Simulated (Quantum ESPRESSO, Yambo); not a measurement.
Related calculations, starting from WSeS (2H monolayer (Janus)).

The cell holds 3 atoms: 1 W, 1 S and 1 Se. Cell: a = 3.253 Å, b = 3.253 Å, c = 16.000 Å, α = 90.0°, β = 90.0°, γ = 120.0°. Vacuum lies along c.

```xyz
3
Lattice="3.2528 0.0000 0.0000 -1.6264 2.8170 0.0000 0.0000 0.0000 16.0000" Properties=species:S:1:pos:R:3
W     0.0000    1.8780    8.0591
S     1.6264    0.9390    9.5960
Se    1.6264    0.9390    6.3449
```

The structure was relaxed with PBE. The runs that relaxed it are not among those shown. Spin-orbit coupling is left out unless a run names it.

Binding of the lowest exciton below the direct gap on several meshes. Program: Yambo 5.3.0.

```tsv
run	100 / in-plane k points	binding (eV)
15×15×1	0.4444	0.543
9×9×1	1.235	0.679
6×6×1	2.778	0.759
```

Question: Fit the values against 100 / in-plane k points by a straight line and predict the withheld run, 12×12×1 (100 / in-plane k points = 0.6944). How good is the prediction?

Least squares: the means are x = 1.486 and y = 0.660 eV; Σ(x − x̄)(y − ȳ) = 0.2451 and Σ(x − x̄)² = 2.817, so the slope is 0.08701.

binding: 0.531 +0.0870 x eV, with an r.m.s. residual of 0.029 eV. It predicts 0.591 eV; the run gave 0.599 eV, a miss of +0.008 eV, 4 % of the range of the series. The miss is well under the scatter of the fit, which is partly luck.

With all rows in place the slope between neighbours lies between +0.05181 and +0.2263, so the series is no line and its intercept is not to be trusted; the two rows nearest to it give 0.442 eV.

Limits: not at the basis limit; no spin-orbit coupling.

Measured cost of this study's runs, whether or not they are used above (PBE, WSeS, 3 atoms, cutoff 104 Ry), on shared hosts:

| program | run | k-mesh | bands | hardware | wall time |
| --- | --- | --- | --- | --- | --- |
| Quantum ESPRESSO's pw.x | SCF | 12×12×1 | – | 4 MPI ranks of Arm Neoverse V2 | 37 s |
| Quantum ESPRESSO's pw.x | states at fixed density | 9×9×1 | 39 | 4 MPI ranks of Arm Neoverse V2 | 11 s |
| Quantum ESPRESSO's pw.x | states at fixed density | 12×12×1 | 39 | 4 MPI ranks of Arm Neoverse V2 | 19 s |
| Quantum ESPRESSO's pw.x | states at fixed density | 15×15×1 | 39 | 4 MPI ranks of Arm Neoverse V2 | 26 s |

Each time is that of one step. Some steps read the files of earlier runs, which need not all be listed here.

[Paths, hosts, dates, memory and timing lines, banners, echoed tables and standing remarks are left out of the program output.]

[Logs are printed without paths, hosts, clocks, repeated set-up lines and the standing remarks that a program may print on its own settings, such as how far it seeks lower states.]

[Runs of the session that timed out or met a known fault of the program may be left out.]

[Hosts, paths, dates, database ids (printed as entryN), source tags and the programs' standing remarks are cut or masked in the printed files.]

[This study's Quantum ESPRESSO runs used version 7.5.]
